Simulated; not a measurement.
# Calculated records

Phonon-limited resistivity of Cu(111) film of 5 layers. The cell holds 5 atoms: 5 Cu. Its edges and angles: a = 2.545 Å, b = 2.545 Å, c = 40.474 Å, α = 90.0°, β = 90.0°, γ = 120.0°. It derives from Cu. Vacuum lies along c. The calculation used DFT PBE, scalar-relativistic, plane waves, PAW, with cutoff 420 eV, 12×12×1 k-mesh, Methfessel-Paxton occupations, smearing width 0.2 eV, 24×24×1 scattering mesh, 3×3×1 q-mesh in one of its runs. The run is PBE, q 3×3×1, k 12×12×1, scattering 24×24×1, the coupling constant λ is 0.132 and the log mean phonon energy ħω_log is 15.3 meV. The states at the Fermi level are 0.814 states/eV/spin/cell, the sheet resistance at 300 K is 14.9 Ω per square and the change between its two finest scattering meshes is λ 1 %. The time of that run is 21 min. It took 7 runs, 45 min in all on 4 threads of Arm Neoverse V1, shared host (the runs of this entry). On the last rung that gave a resistivity at the base settings (q 3×3×1, k 12×12×1, scattering 24×24×1), Cu(111) film of 5 layers has λ = 0.13 and a phonon-limited sheet resistance of 14.9 Ω per square at 300 K. In doubt: the program doubts the meshes or the phonons of the coupling sums (in some of the runs), which bears on λ, Tc and transport values. Values taken over the cell's volume include its vacuum. The program's warnings: eigensolver not converged and symmetry narrowed by fft grid. The structure is a hand-built model. In the run quoted no mode is imaginary at the wavevectors of the 3×3×1 mesh; wavevectors off that mesh are interpolated. Only scattering by harmonic phonons counts; impurities, grain boundaries and thermal expansion are left out. The structure was built by hand as an ordered model, and its stability against other phases was not tested.

[Hosts, paths, dates, database ids (printed as entryN), source tags and the programs' standing remarks are cut or masked in the printed files.]
